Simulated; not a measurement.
# Calculated records

## Nb2COS MXene bilayer (AA) in a perpendicular field

The cell holds 10 atoms: 2 S, 4 Nb, 2 C and 2 O. Its edges and angles: a = 3.148 Å, b = 3.148 Å, c = 30.915 Å, α = 90.0°, β = 90.0°, γ = 120.0°. Regions: layer 1: Nb2COS MXene, 5 atoms (1 S, 2 Nb, 1 C and 1 O); layer 2: Nb2COS MXene, 5 atoms (1 S, 2 Nb, 1 C and 1 O). Vacuum lies along c.

```xyz
10
Lattice="3.1485 0.0000 0.0000 -1.5742 2.7267 0.0000 0.0000 0.0000 30.9145" Properties=species:S:1:pos:R:3
S     0.0000    1.8178    9.0000
Nb    1.5742    0.9089   10.6544
C     0.0000    0.0000   11.8723
Nb    0.0000    1.8178   13.0971
O     1.5742    0.9089   14.1124
S     0.0000    1.8178   16.8014
Nb    1.5742    0.9089   18.4553
C     0.0000    0.0000   19.6733
Nb    0.0000    1.8178   20.8973
O     1.5742    0.9089   21.9145
```

- method: plane-wave DFT, LDA, built-in PAW (and 2 further levels or steps)
- program: unnamed code
- settings of one run: cutoff 420 eV, 18×18×1 k-mesh, smearing width 0.02585 eV, 2 layers, stack Nb2COS MXene bilayer (AA)
- cost: 11 runs, 12 min in all on 4 threads of Arm Neoverse N1, shared host (the runs of this entry)
- notes: The program’s warnings: xc potential rough in thin density. There is no gap over 0.03 eV, with or without the field. The main runs have no spin polarisation; a magnetic state could lie lower and would change these results. Spin-orbit coupling is left out. The MXene’s terminations sit over the metal atoms of its far layer; the site over carbon or nitrogen, which some compounds prefer, was not run.
- gap without field: none
- work function, upper face: 5.80 eV
- step between the vacuum levels: 0.0880 eV
- equivalent conductor thickness, atoms held: 14.4 Å
- equivalent conductor thickness, atoms relaxed: 14.6 Å

The induced dipole equals that of a perfect conductor 14.40 Å thick, while the outer atoms lie 12.91 Å apart. The two faces differ: the vacuum level above lies 0.09 eV higher than the one below.

[Logs are printed without paths, hosts, clocks, repeated set-up lines and the standing remarks that a program may print on its own settings, such as how far it seeks lower states.]

[Hosts, paths, dates, database ids (printed as entryN), source tags and the programs' standing remarks are cut or masked in the printed files.]

[Maps of the electrostatic potential energy from the program leave out the sawtooth potential of an applied field or a dipole correction, so their vacuum need not be flat; planar profiles and work functions include it.]
